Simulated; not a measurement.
Entries from a set of simulations; values are calculated unless marked as measured.

### 1T-SnSeTe bilayer (like faces together) in a perpendicular field

The cell holds 6 atoms: 2 Te, 2 Sn and 2 Se. Cell: a = 3.899 Å, b = 3.899 Å, c = 27.178 Å, α = 90.0°, β = 90.0°, γ = 120.0°. Regions: layer 1: 1T-SnSeTe, 3 atoms (1 Te, 1 Sn and 1 Se); layer 2: 1T-SnSeTe, 3 atoms (1 Te, 1 Sn and 1 Se). Vacuum lies along c.

```yaml
method: plane-wave DFT, PBEsol-D3(BJ), built-in PAW (and 10 further levels or steps)
program: unnamed code
settings_of_one_run: cutoff 420 eV, 12×12×1 k-mesh, smearing width 0.02585 eV, 2 layers, stack 1T-SnSeTe bilayer (like faces together)
cost: 18 runs, 9.6 min in all on 8 threads of Arm Neoverse N1, shared host (the runs of this entry)
notes: The program’s warnings: xc potential rough in thin density. There is no gap over 0.03 eV, with or without the field. Spin-orbit coupling is left out, which matters for the bands of elements this heavy.
gap_without_field: none
work_function_upper_face: 4.88 eV
equivalent_conductor_thickness_atoms_held: 11.8 Å
equivalent_conductor_thickness_atoms_relaxed: 11.8 Å
equivalent_conductor_thickness_lda: 11.8 Å
equivalent_conductor_thickness_pbe: 11.8 Å
equivalent_conductor_thickness_r2scan: 11.7 Å
equivalent_conductor_thickness_hse06: 11.7 Å
```

The induced dipole equals that of a perfect conductor 11.76 Å thick, while the outer atoms lie 9.18 Å apart. Across the functionals the thickness runs from 11.70 to 11.76 Å; those runs use a coarser k-mesh, so they are to be compared with each other.

[Logs are printed without paths, hosts, clocks, repeated set-up lines and the standing remarks that a program may print on its own settings, such as how far it seeks lower states.]

[Hosts, paths, dates, database ids (printed as entryN), source tags and the programs' standing remarks are cut or masked in the printed files.]

[Maps of the electrostatic potential energy from the program leave out the sawtooth potential of an applied field or a dipole correction, so their vacuum need not be flat; planar profiles and work functions include it.]
